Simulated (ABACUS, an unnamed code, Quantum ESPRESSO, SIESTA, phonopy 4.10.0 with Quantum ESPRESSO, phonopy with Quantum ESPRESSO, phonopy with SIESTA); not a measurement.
# InH3 (Pm-3m): modes at Γ in several programs

Wanted: relaxed cell and Γ modes of InH3 (Pm-3m), from more than one program.

Calculated with Quantum ESPRESSO 7.5; DFT LDA, plane waves, GBRV ultrasoft pseudopotentials (first level).

Report form: the programs' logs are mostly left out.

The structure was built from a prototype and need not be the compound's stable phase.

### Step 1. The starting structure

The structure is cubic, space group Pm-3m (No. 221). The conventional cell has a = 4.268 Å, b = 4.268 Å, c = 4.268 Å, α = 90.00°, β = 90.00°, γ = 90.00°. In has 6 H at 2.13 Å nearest. Nearest to H lie 2 In at 2.13 Å. Farther neighbours are not listed.

### Step 2. A first look

A cheap run with smearing and empty bands tells whether the crystal has a gap, which sets the smearing width and the k meshes later on.

This step: DFT LDA, scalar-relativistic, plane waves, PAW; PAW set soft_1 (unnamed code).

input.yaml

```yaml
crystal:
  lattice:
    - [4.268, 0.0, 0.0]
    - [0.0, 4.268, 0.0]
    - [0.0, 0.0, 4.268]
  atoms:
    - { symbol: In, position: [0.0, 0.0, 0.0] }
    - { symbol: H, position: [0.5, 0.0, 0.0] }
    - { symbol: H, position: [0.0, 0.5, 0.0] }
    - { symbol: H, position: [0.0, 0.0, 0.5] }
kpoints:
  mp_grid: { grid: [4, 4, 4] }
hamiltonian:
  xc: lda
  pseudopotentials: { kind: paw, paw: { folder: soft_1 }, xc_functional: pbe }
scf:
  occupations: { method: gaussian, width: 0.1 }
output:
  forces: true
  stress: true
  eigenvalues: true
```

On the command line:

```bash
dft run input.yaml --threads 2 --pin off --max-ram 5120MiB --backend cpu --events-out ev --progress --plain --runs-dir out
```

Run time: 0.42 s. Hardware: 2 threads of Intel Xeon Platinum 8559C (Emerald Rapids), shared host; peak memory 0.34 GiB; 0.63 s of CPU time.

Numbers from this step:

* pressure: -8.617 GPa
* volume per atom: 19.44 Å³
* gap on the k-mesh: 0 eV

No gap opens on this mesh, so smearing is kept; the start stands at -8.6 GPa.

### Step 3. Relaxing the cell, ABACUS LDA

A level has its own equilibrium cell, which is sought here; levels that aren't relaxed below take the first one's cell. Plane waves with PseudoDojo NC potentials: the basis doesn't move with the atoms and converges with the cutoff.

This step: DFT LDA, scalar-relativistic, plane waves, PseudoDojo norm-conserving pseudopotentials (ABACUS 3.10.1).

relax.py

```python
import os
import numpy as np
from ase.io import read, write
import re
import subprocess
from ase.calculators.calculator import Calculator, all_changes
from ase.data import atomic_masses, atomic_numbers
from ase.units import Bohr, GPa
from ase.constraints import FixSymmetry
from ase.optimize import BFGS
from ase.filters import FrechetCellFilter

INPUT = """INPUT_PARAMETERS
calculation scf
basis_type pw
dft_functional lda
ecutwfc 77.0
pseudo_dir ../pseudo
smearing_method fd
smearing_sigma 0.00735
scf_thr 1e-10
scf_nmax 200
mixing_type broyden
mixing_beta 0.5
symmetry 1
cal_force 1
cal_stress 1
"""
KPT = "K_POINTS\n0\nGamma\n10 10 10 0 0 0\n"


class Abacus(Calculator):
    implemented_properties = ['energy', 'free_energy', 'forces', 'stress']

    def calculate(self, atoms=None, properties=None, system_changes=all_changes):
        super().calculate(atoms, properties, system_changes)
        a, d = self.atoms, self.directory
        elements = list(dict.fromkeys(a.symbols))
        stru = 'ATOMIC_SPECIES\n' + ''.join(f'{e} {atomic_masses[atomic_numbers[e]]:.4f} {e}.upf\n' for e in elements)
        stru += f'\nLATTICE_CONSTANT\n{1 / Bohr:.10f}\n\nLATTICE_VECTORS\n' + ''.join('%.10f %.10f %.10f\n' % tuple(v) for v in a.cell)
        stru += '\nATOMIC_POSITIONS\nDirect\n'
        for e in elements:
            x = a.get_scaled_positions(wrap=False)[a.symbols == e]
            stru += f'\n{e}\n0.0\n{len(x)}\n' + ''.join('%.10f %.10f %.10f 1 1 1\n' % tuple(v) for v in x)
        os.makedirs(d, exist_ok=True)
        for name, text in (('INPUT', INPUT), ('KPT', KPT), ('STRU', stru)):
            open(f'{d}/{name}', 'w').write(text)
        subprocess.run('abacus > abacus.out', shell=True, cwd=d, check=True)
        log = open(f'{d}/OUT.ABACUS/running_scf.log').read()
        if 'convergence has not been achieved' in log:
            raise RuntimeError('SCF not converged')
        rows = lambda head, n, k: np.array([l.split()[-3:] for l in log.split(head)[-1].split('\n') if len(l.split()) == k and re.search(r'\d\.\d', l)][:n], float)
        self.results['energy'] = self.results['free_energy'] = float(re.findall(r'!FINAL_ETOT_IS\s+(\S+)', log)[-1])
        self.results['forces'] = rows('TOTAL-FORCE (eV/Angstrom)', len(a), 4)
        if 'TOTAL-STRESS' in log:
            self.results['stress'] = -rows('TOTAL-STRESS (KBAR)', 3, 3).flat[[0, 4, 8, 5, 2, 1]] * 0.1 * GPa


def calculator(label):
    return Abacus(directory=label)

atoms = read('POSCAR')
atoms.set_constraint(FixSymmetry(atoms, symprec=1e-3))
atoms.calc = calculator('relax')
opt = BFGS(FrechetCellFilter(atoms), trajectory='relax.traj')
if not opt.run(fmax=0.002, steps=80):
    raise RuntimeError('relaxation not converged')
print('cell', atoms.cell.cellpar().round(4), 'volume per atom', round(atoms.get_volume() / len(atoms), 4))
```

POSCAR

```
In H 
 1.0000000000000000
     4.2679999999999998    0.0000000000000000    0.0000000000000000
     0.0000000000000000    4.2679999999999998    0.0000000000000000
     0.0000000000000000    0.0000000000000000    4.2679999999999998
 In  H  
   1   3
Direct
  0.0000000000000000  0.0000000000000000  0.0000000000000000
  0.5000000000000000  0.0000000000000000  0.0000000000000000
  0.0000000000000000  0.5000000000000000  0.0000000000000000
  0.0000000000000000  0.0000000000000000  0.5000000000000000
```

On the command line:

```bash
OMP_NUM_THREADS=2 python relax.py
```

The run was cut off at its time limit.

The time allotted to this level ran out, so this level gives no phonons.

### Step 4. The level's own cell, Quantum ESPRESSO LDA

A level has its own equilibrium cell, which is sought here; levels that aren't relaxed below take the first one's cell. Plane waves with GBRV ultrasoft potentials: the basis doesn't move with the atoms and converges with the cutoff.

This step: DFT LDA, plane waves, GBRV ultrasoft pseudopotentials (Quantum ESPRESSO 7.5).

relax.py

```python
import os
import numpy as np
from ase.io import read, write
from ase.calculators.espresso import Espresso, EspressoProfile
from ase.constraints import FixSymmetry
from ase.optimize import BFGS
from ase.filters import FrechetCellFilter

def calculator(label):
    return Espresso(profile=EspressoProfile(command='mpirun -n 2 pw.x -nk 2', pseudo_dir=os.path.abspath('pseudo')), directory=label,
                    pseudopotentials={'In': 'In.upf', 'H': 'H.upf'}, kpts=(10, 10, 10),
                    input_data=dict(ecutwfc=54.0, ecutrho=324.0, occupations='smearing', smearing='fd', degauss=0.00735, conv_thr=1e-10,
                                    mixing_beta=0.7, electron_maxstep=200, tprnfor=True, tstress=True))

atoms = read('POSCAR')
atoms.set_constraint(FixSymmetry(atoms, symprec=1e-3))
atoms.calc = calculator('relax')
opt = BFGS(FrechetCellFilter(atoms), trajectory='relax.traj')
if not opt.run(fmax=0.002, steps=80):
    raise RuntimeError('relaxation not converged')
print('cell', atoms.cell.cellpar().round(4), 'volume per atom', round(atoms.get_volume() / len(atoms), 4))
```

POSCAR is that of step 3.

On the command line:

```bash
python relax.py
```

The steps of the relaxation:

```
step  energy less that of the first step (eV)  volume (Å³)
   1                                   0.0000        77.75
   2                                  -0.0468        76.87
   3                                  -0.5645        66.17
   4                                  -0.8291        56.95
   5                                  -0.8445        53.89
   6                                  -0.8454        54.45
```

```
conventional cell, symmetrised  before  after   change
                         a (Å)   4.268  3.790  -11.2 %
                         b (Å)   4.268  3.790  -11.2 %
                         c (Å)   4.268  3.790  -11.2 %
              volume (Å³/atom)   19.44  13.61  -30.0 %
```

Final coordinates:

```cif
data_structure
_symmetry_space_group_name_H-M 'P 1'
_symmetry_Int_Tables_number 1
_cell_length_a 3.7902
_cell_length_b 3.7902
_cell_length_c 3.7902
_cell_angle_alpha 90.000
_cell_angle_beta 90.000
_cell_angle_gamma 90.000
_cell_volume 54.45
loop_
_atom_site_label
_atom_site_type_symbol
_atom_site_fract_x
_atom_site_fract_y
_atom_site_fract_z
_atom_site_occupancy
In1 In 0.00000 0.00000 0.00000 1
H2 H 0.50000 0.00000 0.00000 1
H3 H 0.00000 0.50000 0.00000 1
H4 H 0.00000 0.00000 0.50000 1
```

Numbers from this step:

```
volume per atom : 13.61 Å³
```

The cutoff is raised for this step, since the stress converges more slowly than the forces and a low one would shrink the cell.

### Step 5. Forces on displaced atoms, Quantum ESPRESSO LDA (own cell)

At the zone centre all cells move alike, so single atoms of the unit cell are moved, by 0.03 Å along the few directions that symmetry leaves unlike.

forces.py

```python
import os
import numpy as np
from ase.io import read, write
from ase.calculators.espresso import Espresso, EspressoProfile
from glob import glob

def calculator(label):
    return Espresso(profile=EspressoProfile(command='mpirun -n 2 pw.x -nk 2', pseudo_dir=os.path.abspath('pseudo')), directory=label,
                    pseudopotentials={'In': 'In.upf', 'H': 'H.upf'}, kpts=(10, 10, 10),
                    input_data=dict(ecutwfc=40.0, ecutrho=240.0, occupations='smearing', smearing='fd', degauss=0.00735, conv_thr=1e-10,
                                    mixing_beta=0.7, electron_maxstep=200, tprnfor=True, tstress=False))

forces = []
for name in sorted(glob('POSCAR-*')):
    atoms = read(name, format='vasp')
    atoms.calc = calculator(name.replace('POSCAR', 'disp'))
    forces.append(atoms.get_forces())
    print(name, 'energy', round(atoms.get_potential_energy(), 6), 'eV  largest force', round(float(abs(forces[-1]).max()), 5), 'eV/A', flush=True)
np.save('forces.npy', np.array(forces))
```

POSCAR

```
In H 
 1.0000000000000000
     3.7901710999999985    0.0000000000000000    0.0000000000000000
     0.0000000000000000    3.7901710999999985    0.0000000000000000
     0.0000000000000000    0.0000000000000000    3.7901710999999985
 In  H  
   1   3
Direct
  0.0000000000000000  0.0000000000000000  0.0000000000000000
  0.5000000000000000  0.0000000000000000  0.0000000000000000
  0.0000000000000000  0.5000000000000000  0.0000000000000000
  0.0000000000000000  0.0000000000000000  0.5000000000000000
```

displace.py

```python
import phonopy
from phonopy.interface.calculator import read_crystal_structure, write_supercells_with_displacements

cell, info = read_crystal_structure('POSCAR', interface_mode='vasp')
ph = phonopy.Phonopy(cell, supercell_matrix=[1, 1, 1], primitive_matrix='P')
ph.generate_displacements(distance=0.03)
write_supercells_with_displacements('vasp', ph.supercell, ph.supercells_with_displacements)
ph.save('phonopy_disp.yaml')
print(len(ph.supercells_with_displacements), 'displaced supercells of', len(ph.supercell), 'atoms')
```

On the command line:

```bash
python displace.py
python forces.py
```

Hardware: 2 MPI ranks.

The largest force component is 0.18 eV/Å. The forces are taken at 40 Ry, well under the cutoff of the relaxation, so they carry a larger basis error.

### Step 6. Force constants by phonopy, Quantum ESPRESSO LDA (own cell)

Forces over shifts give the constants, symmetry fills in the rest, and the drift of the forces is removed so that the acoustic modes vanish at Γ.

phonons.py

```python
import numpy as np
import phonopy

ph = phonopy.load('phonopy_disp.yaml', produce_fc=False, is_nac=False)
f = np.load('forces.npy')
ph.forces = f - f.mean(axis=1, keepdims=True)
ph.produce_force_constants()
ph.symmetrize_force_constants()
ph.run_qpoints([[0, 0, 0]])
print('THz', np.round(ph.qpoints.frequencies[0], 3))
ph.set_irreps([0, 0, 0], degeneracy_tolerance=0.05)
ph.show_irreps()
```

On the command line:

```bash
python phonons.py
```

Worked out from the results:

| Item | Value |
| --- | --- |
| highest optical zone-centre mode (no LO-TO term) | 1561 cm⁻¹ |
| lowest optical zone-centre mode | 349.9 cm⁻¹ |

No LO-TO term; unit eigenvectors of the mass-weighted matrix. Modes at Γ, with each element's share of the kinetic energy:

```
mode  frequency (cm⁻¹)  symmetry  In %  H %
   1               0.0       T1u    97    3
   2               0.0       T1u    97    3
   3               0.0       T1u    97    3
   4             349.9       T1u     2   98
   5             349.9       T1u     2   98
   6             349.9       T1u     2   98
   7             422.7       T2u     0  100
   8             422.7       T2u     0  100
   9             422.7       T2u     0  100
  10            1560.7       T1u     0  100
  11            1560.7       T1u     0  100
  12            1560.7       T1u     0  100
```

Displacements in mode 6 (349.9 cm⁻¹), the largest set to 1:
```
In1  0.00  0.00 -0.02
H2   0.00 -0.14  1.00
H3   0.00 -0.04  1.00
H4   0.00 -0.14  0.31
```

Displacements in mode 12 (1560.7 cm⁻¹), the largest set to 1:
```
In1  0.00  0.00 -0.01
H2   0.00  0.13 -0.16
H3   0.00 -0.78 -0.16
H4   0.00  0.13  1.00
```

The lowest optical mode at Γ lies at 350 cm⁻¹.

### Step 7. Relaxing the cell, SIESTA LDA SZP

A level has its own equilibrium cell, which is sought here; levels that aren't relaxed below take the first one's cell. Strictly confined atomic orbitals (SZP) keep the basis small; forces then carry an error of the basis and a ripple from the real-space grid.

This step: DFT LDA, numerical atomic orbitals (SZP), PseudoDojo norm-conserving pseudopotentials converted to PSML (SIESTA 5.4.2).

relax.py

```python
import os
import numpy as np
from ase.io import read, write
from ase.units import Rydberg
from ase.calculators.siesta import Siesta
from ase.calculators.siesta.parameters import Species
from ase.constraints import FixSymmetry
from ase.optimize import BFGS
from ase.filters import FrechetCellFilter

def calculator(label):
    return Siesta(label='siesta', directory=label, command='mpirun -n 2 siesta < PREFIX.fdf > PREFIX.out', xc='PW92', basis_set='SZP',
                  energy_shift=0.01 * Rydberg, mesh_cutoff=800 * Rydberg, spin='non-polarized', pseudo_path=os.path.abspath('pseudo'), symlink_pseudos=True,
                  species=[Species(symbol=e, basis_set='SZP', pseudopotential=e + '.psml') for e in ['In', 'H']],
                  fdf_arguments={'kgrid.MonkhorstPack': ['12 0 0 0.0', '0 12 0 0.0', '0 0 12 0.0'], 'SCF.DM.Tolerance': 1e-6, 'MaxSCFIterations': 200, 'SCF.MustConverge': True,
                                 'ElectronicTemperature': '0.1 eV', 'SCF.Mixer.Weight': 0.2, 'SCF.Mixer.History': 8, 'Diag.ParallelOverK': True,
                                 'Grid.CellSampling': ['0.5 0.5 0.0', '0.5 0.0 0.5', '0.0 0.5 0.5']})

atoms = read('POSCAR')
atoms.set_constraint(FixSymmetry(atoms, symprec=1e-3))
atoms.calc = calculator('relax')
opt = BFGS(FrechetCellFilter(atoms), trajectory='relax.traj')
if not opt.run(fmax=0.002, steps=80):
    raise RuntimeError('relaxation not converged')
print('cell', atoms.cell.cellpar().round(4), 'volume per atom', round(atoms.get_volume() / len(atoms), 4))
```

POSCAR is that of step 5.

On the command line:

```bash
python relax.py
```

Hardware: 2 MPI ranks.

Relaxation path:

```
step  energy less that of the first step (eV)  volume (Å³)
   1                                   0.0000        54.45
   2                                  -0.0002        54.40
   3                                  -0.0028        53.43
```

```
conventional cell, symmetrised  before  after  change
                         a (Å)   3.790  3.766  -0.6 %
                         b (Å)   3.790  3.766  -0.6 %
                         c (Å)   3.790  3.766  -0.6 %
              volume (Å³/atom)   13.61  13.36  -1.9 %
```

The relaxed structure:

```cif
data_structure
_symmetry_space_group_name_H-M 'P 1'
_symmetry_Int_Tables_number 1
_cell_length_a 3.7665
_cell_length_b 3.7665
_cell_length_c 3.7665
_cell_angle_alpha 90.000
_cell_angle_beta 90.000
_cell_angle_gamma 90.000
_cell_volume 53.43
loop_
_atom_site_label
_atom_site_type_symbol
_atom_site_fract_x
_atom_site_fract_y
_atom_site_fract_z
_atom_site_occupancy
In1 In 0.00000 0.00000 0.00000 1
H2 H 0.50000 0.00000 0.00000 1
H3 H 0.00000 0.50000 0.00000 1
H4 H 0.00000 0.00000 0.50000 1
```

Worked out from the results:

```yaml
volume_per_atom: 13.36 Å³
```

Its volume is 1.9 % below that of the first level.

(Part 1 of 2 ends here.)

[Host names and launcher messages were left out of these logs when they were recorded.]

[Logs are printed without paths, hosts, clocks, repeated set-up lines and the standing remarks that a program may print on its own settings, such as how far it seeks lower states.]

[Hosts, paths, dates, database ids (printed as entryN), source tags and the programs' standing remarks are cut or masked in the printed files.]
